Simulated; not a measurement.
**What other settings do to the phonons of ScAs (model cell, started as wurtzite)**

Aim: a phonon run on ScAs (model cell, started as wurtzite) at the usual settings, then tests of other inputs against it.

Calculated with an electronic-structure code; DFT PBEsol, scalar-relativistic, plane waves, norm-conserving pseudopotentials.

The structure was built from a prototype and need not be the compound's stable phase.

## (1) Starting point

It takes space group P6_3/mmc (No. 194, hexagonal). Conventional cell: a = 4.601 Å, b = 4.601 Å, c = 5.326 Å, α = 90.00°, β = 90.00°, γ = 120.00°. Nearest to Sc lie 5 As at 2.66 Å. Nearest to As lie 5 Sc at 2.66 Å. Farther neighbours are not listed.

## (2) Linear response at the zone centre

The cell comes from relaxations at this level that are not shown. The zone centre comes first: it holds the modes that light can see, as far as symmetry allows. No field response is asked, since the mesh shows no gap.

The input, input.yaml:

```yaml
crystal:
  lattice:
    - [4.6005392791, 0.0, 0.0]
    - [-2.3002696396, 3.9841838868, 0.0]
    - [0.0, 0.0, 5.3260967529]
  atoms:
    - { symbol: Sc, position: [0.3333333333, 0.6666666667, -0.0625] }
    - { symbol: Sc, position: [0.6666666667, 0.3333333333, 0.4375] }
    - { symbol: As, position: [0.3333333333, 0.6666666667, 0.4375] }
    - { symbol: As, position: [0.6666666667, 0.3333333333, 0.9375] }
kpoints:
  mp_grid: { grid: [12, 12, 8] }
hamiltonian:
  xc: pbesol
  pseudopotentials: { kind: nc }
scf:
  occupations: { method: methfessel_paxton, width: 0.2 }
output:
  eigenvalues: true
phonons:
  method: dfpt
```

Launch:

```
$ dft run input.yaml --threads 4 --pin off --max-ram 10240MiB --backend cpu --events-out ev --progress --plain --runs-dir out
```

Numbers of over 12 decimals in the logs are rounded to 6 here.

The log of the run:

```text
zone centre: on kpoints.mp_grid the ground state, and the responses unless they are solved on pairs of k-points, stand on 215 of the mesh's 1152 k-points, reduced under 4 symmetry operations, with k and −k counted as one. Each operation leaves every solved displacement unchanged or reverses it
Engine: dft, aarch64-unknown-linux-gnu
Pseudopotentials: kind: nc
Pseudopotential: Sc, nc, valence charge 11, recommended cutoff 1061.244064 eV (normal), Sc.nc.paw (PseudoDojo's, or run here from an input of PseudoDojo's: the run reads no file of this project's for it)
Pseudopotential: As, nc, valence charge 15, recommended cutoff 1142.878222 eV (normal), As.nc.paw (PseudoDojo's, or run here from an input of PseudoDojo's: the run reads no file of this project's for it)
Functional definition: PBEsol
  exchange = pbesol_x
  correlation = pbesol_c
Crystal: 4 atoms, lattice volume = 97.624 Å³
Basis set: ecut = 1142.878222 eV, 8621 PW (Γ), exchange–correlation on 108×108×128 points (8 copies of the dense FFT grid, shifted against one another)
Bands: 32, of which v1, the nominal top of the filled ones, is band 26 counted from 1 (25 counted from 0)
Symmetry: 24 space group operations
k-points: 215 of 1152 (irreducible under 4 space group operations, time reversal used)
Non-local potential: Sc, projectors of the file, l = 0: 2, l = 1: 2, l = 2: 2
Non-local potential: As, projectors of the file, l = 0: 2, l = 1: 2, l = 2: 2
Initial density: superposition of atomic densities (chi_scale 0.1, normalization cell, long waves kept (reshape's long-wave potential 0.00 eV rms))
Initial wavefunctions: pseudopotential atomic-orbital guess
Functional: x = pbesol(κ = 0.804, μ = 0.123457), c = pbesol(β = 0.046)
SCF iter   1: F=—  HF=-8400.596176 eV  |F-HF|=—  |Δ(HF+E_count)|=         —  Δρ=4.90e-2  dr2=2.42e0  ethr=3.10e-3  ⟨swp⟩=5.4  Hψ=25084  notcnv=0
preconditioner: auto → Kerker (q_TF=auto, 2.456 Å⁻¹)  [metal: Δε(μ)=0.018 eV  Ē_g=5.799 eV  σ=0.200 eV  W_gap=0.08  n_scr=22 (ndim 8)  ℏωp=15.0 eV  f_vac=0.004  D(μ)=0.68/eV (n_scr^D=0)]
SCF iter   2: F=—  HF=-8400.038279 eV  |F-HF|=—  |Δ(HF+E_count)|=   5.58e-1  S|Δr|=    0.00e0  Δρ=2.37e-2  dr2=6.16e-1  ethr=3.10e-3  ⟨swp⟩=3.7  Hψ=11785  notcnv=0  defer=226
SCF iter   3: F=—  HF=-8399.894503 eV  |F-HF|=—  |Δ(HF+E_count)|=   1.44e-1  S|Δr|=    0.00e0  Δρ=9.24e-3  dr2=1.69e-1  ethr=1.18e-3  ⟨swp⟩=2.1  Hψ=11822  notcnv=0  defer=226
SCF iter   4: F=—  HF=-8399.855256 eV  |F-HF|=—  |Δ(HF+E_count)|=   3.92e-2  S|Δr|=    0.00e0  Δρ=3.28e-3  dr2=2.76e-2  ethr=3.25e-4  ⟨swp⟩=1.9  Hψ=7421  notcnv=0  defer=226
SCF iter   5: F=—  HF=-8399.851675 eV  |F-HF|=—  |Δ(HF+E_count)|=   3.58e-3  S|Δr|=    0.00e0  Δρ=1.35e-3  dr2=2.75e-3  ethr=5.31e-5  ⟨swp⟩=2.0  Hψ=8311  notcnv=0  defer=226
SCF iter   6: F=—  HF=-8399.853074 eV  |F-HF|=—  |Δ(HF+E_count)|=   1.40e-3  S|Δr|=    0.00e0  Δρ=3.90e-4  dr2=9.85e-5  ethr=5.29e-6  ⟨swp⟩=2.0  Hψ=8280  notcnv=0  defer=226
SCF iter   7: F=—  HF=-8399.853208 eV  |F-HF|=—  |Δ(HF+E_count)|=   1.35e-4  S|Δr|=    0.00e0  Δρ=1.59e-4  dr2=8.63e-6  ethr=1.89e-7  ⟨swp⟩=2.0  Hψ=12282  notcnv=0  defer=226
SCF iter   8: F=—  HF=-8399.853206 eV  |F-HF|=—  |Δ(HF+E_count)|=   2.31e-6  S|Δr|=    0.00e0  Δρ=4.21e-5  dr2=6.62e-7  ethr=1.66e-8  ⟨swp⟩=2.0  Hψ=9779  notcnv=0  defer=226
SCF iter   9: F=—  HF=-8399.853077 eV  |F-HF|=—  |Δ(HF+E_count)|=   1.29e-4  S|Δr|=    0.00e0  Δρ=1.08e-5  dr2=3.81e-8  ethr=1.27e-9  ⟨swp⟩=2.0  Hψ=12507  notcnv=0  defer=226
SCF iter  10: F=—  HF=-8399.853077 eV  |F-HF|=—  |Δ(HF+E_count)|=   1.02e-8  S|Δr|=    0.00e0  Δρ=8.28e-7  dr2=2.58e-10  ethr=7.33e-11  ⟨swp⟩=2.0  Hψ=11886  notcnv=0  defer=226
SCF iter  11: F=—  HF=-8399.853077 eV  |F-HF|=—  |Δ(HF+E_count)|=  2.22e-10  S|Δr|=    0.00e0  Δρ=2.24e-7  dr2=2.97e-11  ethr=1.00e-12  ⟨swp⟩=2.1  Hψ=11869  notcnv=0  defer=226
SCF iter  12: F=-8399.853077 eV  HF=-8399.853077 eV  |F-HF|=1.82e-12  |Δ(HF+E_count)|=  2.55e-11  S|Δr|=    0.00e0  Δρ=2.84e-8  dr2=4.46e-13  ethr=1.00e-12  ⟨swp⟩=12.9  Hψ=38469  notcnv=0
SCF 1 converged in 12 iterations: F = -8399.853077 eV  dr2 = 4.46e-13
DFPT response loops at Γ: preconditioner auto → Kerker (q_TF=auto, 2.456 Å⁻¹) (partly filled bands, converged f_vac=0.078); β = 1.00, the filter's whole step (`scf.mixing.beta` (0.50) is not read by the response loops under this deck's `scf.mixing.preconditioner`; to damp them name `kerker` or `kerker_dos`, under which they read `scf.mixing.beta`, and type it under 1.00, their step now; both keys bind the ground state too); Broyden in place of MSR1
SCF converged after 12 iterations
Stability not checked: this state was not tested for a lower state beside it, because cold or Methfessel-Paxton smearing, or corrected tetrahedra, fill the levels in a way that the test cannot read (fill_not_monotonic; see scf.lower_state_search)
Free energy (F): -8399.853077 eV
Harris-Foulkes:  -8399.853077 eV  (|F-HF|=1.82e-12)
Internal energy: -8399.853029 eV  (E = F + TS)
E sigma→0 (E₀):  -8399.853065 eV
Entropy (-TS):   -0.000048 eV (-0.012 meV/atom)
Fermi energy:    8.636259 eV
--- Per-component energies (eV) ---
  E_band       = -845.987600
  E_kinetic    = 5104.629856
  E_local      = -7078.813777  (includes V_loc(G=0)·N_el)
  E_nonlocal   = -2712.606436
  E_hartree    = 2579.132857
  E_xc         = -1718.148310
  E_vxc        = -1317.462929  (∫ρ·V_xc dr)
  E_ewald      = -4574.047220
  E_smearing   = -0.000048  (= −TS)
  E_closure    = 0.000000  (closes the sum)
  Σ components = -8399.853077   (vs F -8399.853077, Δ=0.00e0)
--- Band table (eV; the first three rows and the last of 215) ---
  k-point 0: bands = [... 22 lower, 6.2954, 6.9097, 6.9097, 9.4579, 9.4579, 9.6213, 9.9824, 11.0630, ... 2 higher]
  k-point 1: bands = [... 22 lower, 6.2904, 6.8366, 6.8366, 8.7380, 9.6031, 9.6031, 10.3487, 11.1064, ... 2 higher]
  k-point 2: bands = [... 22 lower, 6.2858, 6.6711, 6.6711, 7.5966, 9.9705, 9.9705, 10.6361, 11.1768, ... 2 higher]
  k-point 214: bands = [... 22 lower, 6.2921, 6.2921, 7.1733, 7.1733, 9.8509, 9.8509, 10.8404, 10.8404, ... 2 higher]
--- Phonons (Γ-DFPT): 4 representative perturbations + reference, on 215 of 1152 k-points (Σ response iterations 12) ---
  k mesh reduced under 4 symmetry operations, with k and −k counted as one. Each operation leaves every solved displacement unchanged or reverses it
  ASR residual: 1.680e-4 → 0.000e0 eV/Å²; symmetrization residual: 1.227e-4 eV/Å²
  ASR residual per site (eV/Å²): 1.68e-4 1.68e-4 3.90e-5 3.90e-5
  Γ frequencies (cm⁻¹): 0.00 0.00 0.00 114.43 114.43 131.13 230.08 240.41 240.41 249.56 249.56 266.93
  non-analytic LO–TO correction: not included (Born effective charges unavailable; polar crystals: no LO–TO splitting at Γ)
```

Elapsed: 6.4 min, on 4 threads of Arm Neoverse V1, shared host; peak memory 5.8 GiB.

Reading the cycles: dr2 is the Hartree energy of the density residual (eV), the measure of convergence; HF is the Harris–Foulkes estimate of the energy, which meets the free energy F at convergence.

Numbers from this step:

```yaml
volume_per_atom: 24.41 Å³
gap_on_the_k_mesh: 0 eV
sum_rule_residual_before_enforcement: 1.68e-4 eV/Å²
point_group: 6/mmm
highest_optical_mode_at_the_zone_centre_no_lo_to_term: 266.9 cm⁻¹
lowest_optical_zone_centre_mode: 114.4 cm⁻¹
```

Patterns of degenerate modes are one choice out of their space. The modes at Γ (shares of kinetic energy by element, %):

| mode | frequency (cm⁻¹) | symmetry | Sc % | As % |
| --- | --- | --- | --- | --- |
| 1 | 0.0 | acoustic | 38 | 62 |
| 2 | 0.0 | acoustic | 37 | 63 |
| 3 | 0.0 | acoustic | 38 | 62 |
| 4 | 114.4 | E2g | 31 | 69 |
| 5 | 114.4 | E2g | 31 | 69 |
| 6 | 131.1 | B1g | 37 | 63 |
| 7 | 230.1 | A2u | 62 | 38 |
| 8 | 240.4 | E2g | 69 | 31 |
| 9 | 240.4 | E2g | 69 | 31 |
| 10 | 249.6 | E1u | 63 | 37 |
| 11 | 249.6 | E1u | 63 | 37 |
| 12 | 266.9 | B1g | 63 | 37 |

Displacements in mode 4 (114.4 cm⁻¹), the largest set to 1:
```
Sc1  0.00 -0.87  0.00
Sc2  0.00  0.87  0.00
As3  0.00  1.00  0.00
As4  0.00 -1.00  0.00
```

Displacements in mode 8 (240.4 cm⁻¹), the largest set to 1:
```
Sc1  0.00  1.00  0.00
Sc2  0.00 -1.00  0.00
As3  0.00  0.52  0.00
As4  0.00 -0.52  0.00
```

Before it was imposed, the acoustic sum rule was missed by 1.7e-4 eV/Å². Small misses are needed for a sound result but don't prove that mesh and cutoff are converged. The lowest optical mode is real, 114 cm⁻¹.

## (3) The dispersion

The mesh has a single point along some directions, so zone-edge points there are not solved. Linear response on a 2×2×1 q mesh gives force constants as far as a supercell of that size would.

Changes to input.yaml since step 2:

```diff
@@ -21 +21,9 @@
   method: dfpt
+  qmesh: [2, 2, 1]
+  temperatures: { t_max: 1000, t_step: 50 }
+  qpath:
+    path:
+      - [[0.0, 0.0, 0.0], [0.5, 0.0, 0.0], [0.33333333, 0.33333333, 0.0], [0.0, 0.0, 0.0], [0.0, 0.0, 0.5], [0.5, 0.0, 0.5], [0.33333333, 0.33333333, 0.5], [0.0, 0.0, 0.5]]
+      - [[0.5, 0.0, 0.5], [0.5, 0.0, 0.0]]
+      - [[0.33333333, 0.33333333, 0.5], [0.33333333, 0.33333333, 0.0]]
+    npoints: 10
```

The log of the run:

```text
Warning: phonons: the dynamical matrix that this run interpolates holds no multipole term above the dipole-dipole one, and a site of this crystal is no centre of inversion, so its interpolated transverse optical and acoustic branches and sound speeds can stay off near Gamma, and the density of states and the thermodynamics with them. What a run solves at a wave vector of phonons.qpoints, Gamma apart, where the deck admits one, is free of this, and under fd what a larger phonons.supercell samples
[...]
Crystal: 4 atoms, lattice volume = 97.624 Å³
Basis set: ecut = 1142.878222 eV, 8621 PW (Γ), exchange–correlation on 108×108×128 points (8 copies of the dense FFT grid, shifted against one another)
Bands: 32, of which v1, the nominal top of the filled ones, is band 26 counted from 1 (25 counted from 0)
Symmetry: 24 space group operations
k-points: 95 of 1152
[...]
SCF iter   1: F=—  HF=-8400.596092 eV  |F-HF|=—  |Δ(HF+E_count)|=         —  Δρ=4.90e-2  dr2=2.42e0  ethr=3.10e-3  ⟨swp⟩=5.4  Hψ=11105  notcnv=0
[...]
SCF iter  12: F=-8399.853077 eV  HF=-8399.853077 eV  |F-HF|=1.82e-12  |Δ(HF+E_count)|=  2.73e-11  S|Δr|=    0.00e0  Δρ=2.72e-8  dr2=4.40e-13  ethr=1.00e-12  ⟨swp⟩=12.9  Hψ=17013  notcnv=0
SCF 1 converged in 12 iterations: F = -8399.853077 eV  dr2 = 4.40e-13
[...]
iter 1 solved again at ethr=3.50e-7 eV; its pass at ethr=3.10e-3 eV (dr2=1.82e-4 eV) is discarded
SCF iter   1: F=—  HF=-8399.853199 eV  |F-HF|=—  |Δ(HF+E_count)|=         —  Δρ=1.39e-6  dr2=1.15e-9  ethr=3.50e-7  ⟨swp⟩=3.9  Hψ=21209  notcnv=0
eigensolver tolerance schedule: the retry pair's looser diagonalisation over-reported the residual by 157561.01 of it (diagonalisation noise at an unbounded share of the residual, at the tolerance the schedule requests for it); recorded, not acted on — ethr = c·dr2/N_el stays at c = 1.0e-1
[...]
SCF iter   2: F=—  HF=-8399.853077 eV  |F-HF|=—  |Δ(HF+E_count)|=   1.22e-4  S|Δr|=    0.00e0  Δρ=6.43e-7  dr2=1.54e-10  ethr=2.22e-12  ⟨swp⟩=4.9  Hψ=10625  notcnv=0
[...]
SCF iter   7: F=-8399.853077 eV  HF=-8399.853077 eV  |F-HF|=3.64e-12  |Δ(HF+E_count)|=  1.82e-12  S|Δr|=    0.00e0  Δρ=1.21e-7  dr2=9.00e-12  ethr=1.00e-12  ⟨swp⟩=1.3  Hψ=3494  notcnv=0
SCF 2 converged in 7 iterations: F = -8399.853077 eV  dr2 = 9.00e-12
phonons: the bands overlap, so this run is a metal and interpolates without the dipole-dipole term. If the crystal is really an insulator or semiconductor, its LO-TO splitting is missing
NSCF: frozen V_eff on 95 k-points
[...]
DFPT response loops at q = (0, 0, 0) (fractional): preconditioner auto → Kerker (q_TF=auto, 2.456 Å⁻¹) (partly filled bands, converged f_vac=0.078); β = 1.00, the filter's whole step (`scf.mixing.beta` (0.50) is not read by the response loops under this deck's `scf.mixing.preconditioner`; to damp them name `kerker` or `kerker_dos`, under which they read `scf.mixing.beta`, and type it under 1.00, their step now; both keys bind the ground state too); Broyden in place of MSR1
[...]
SCF converged after 12 iterations
[...]
Free energy (F): -8399.853077 eV
[...]
Internal energy: -8399.853029 eV  (E = F + TS)
E sigma→0 (E₀):  -8399.853065 eV
Entropy (-TS):   -0.000048 eV (-0.012 meV/atom)
Fermi energy:    8.636259 eV
[...]
--- Band table (eV; the first three rows and the last of 95) ---
  k-point 0: bands = [... 22 lower, 6.2954, 6.9097, 6.9097, 9.4579, 9.4579, 9.6213, 9.9824, 11.0630, ... 2 higher]
  k-point 1: bands = [... 22 lower, 6.2904, 6.8366, 6.8366, 8.7380, 9.6031, 9.6031, 10.3487, 11.1064, ... 2 higher]
  k-point 2: bands = [... 22 lower, 6.2858, 6.6711, 6.6711, 7.5966, 9.9705, 9.9705, 10.6361, 11.1768, ... 2 higher]
  k-point 94: bands = [... 22 lower, 6.1288, 6.1288, 7.2809, 7.2809, 9.6521, 9.6521, 11.0372, 11.0372, ... 2 higher]
--- Phonons (Γ-DFPT): 4 representative perturbations + reference (Σ response iterations 12) ---
  ASR residual: 1.845e-4 → 0.000e0 eV/Å²; symmetrization residual: 1.427e-4 eV/Å²
  ASR residual per site (eV/Å²): 1.50e-4 1.50e-4 1.84e-4 1.84e-4
[...]
--- Phonons (arbitrary-q DFPT): 2 irreducible q on the 2×2×1 mesh ---
  q = [0.0000, 0.0000, 0.0000] (star 1, of the zone-centre solve; hermiticity 3.62e-5, symmetrization 1.11e-10): -0.00 -0.00 0.00 114.43 114.43 131.13 230.08 240.41 240.41 249.56 249.56 266.93
  q = [0.0000, -0.5000, 0.0000] (star 3, 6 solved perturbations on 215 of 1152 k-point pairs; hermiticity 1.28e-6, symmetrization 2.69e-10, the responses' own estimated error 1.9e-4 eV/Å²): 22.05 82.27 111.60 117.66 148.90 177.51 230.60 240.61 242.77 252.52 263.24 264.71
  sum rule: each row above includes the acoustic sum rule's correction from the zone centre's row sums; it moved no ω² by more than (0.95 cm⁻¹)²
  mesh force constants: q→R imaginary residual 1.19e-17; ASR residual 1.845e-4 → 0.000e0 eV/Å²; symmetrization residual 1.155e-14 eV/Å²
  interpolated dispersion: 93 rows × 12 modes
  density of states and harmonic sums: on the 16×16×12 q-mesh, interpolated from the force constants of a 2×2×1 supercell (no non-analytic term)
  largest difference from the sums on the solved wave vectors: F 7.12e-2 eV, S 1.36e-4 and C_V 6.45e-5 eV/K
  zero-point energy: 0.134390 eV/cell   skipped modes (ω ≤ 0): 3   left out of the sums: 8.14e-5 of the cell's modes: C_V's classical limit lies that fraction below 3 k_B per atom; for a crystal, a wire or a layer, F and S can be off by more, and a phonons.interpolated_qmesh denser along its periods is the remedy for the sampling
```

It took 12 min on 4 threads; peak memory 5.3 GiB.

Numbers from this step:

| Property | Result |
| --- | --- |
| sum-rule residual before enforcement | 1.84e-4 eV/Å² |
| lowest mode on the q mesh (acoustic modes at Γ apart) | 22.05 cm⁻¹ |
| highest frequency at a solved wavevector (no LO-TO term at Γ) | 266.9 cm⁻¹ |

Frequencies (cm⁻¹) solved at each irreducible wavevector; negative means imaginary. Frequencies by wavevector, by row:

| q in reciprocal lattice units | star | mode 1 | mode 2 | mode 3 | mode 4 | mode 10 | mode 11 | mode 12 |
| --- | --- | --- | --- | --- | --- | --- | --- | --- |
| 0 0 0 | 1 | 0 | 0 | 0 | 114.4 | 249.6 | 249.6 | 266.9 |
| 0 -0.5 0 | 3 | 22.1 | 82.3 | 111.6 | 117.7 | 252.5 | 263.2 | 264.7 |

Symmetry leaves 2 wavevectors to solve. The lowest mode among them, the acoustic zeros apart, lies at q = (0, -0.5, 0) and is real, 22.1 cm⁻¹.

[end of part 1 of 2]

[Logs are printed without paths, hosts, clocks, repeated set-up lines and the standing remarks that a program may print on its own settings, such as how far it seeks lower states.]

[Hosts, paths, dates, database ids (printed as entryN), source tags and the programs' standing remarks are cut or masked in the printed files.]
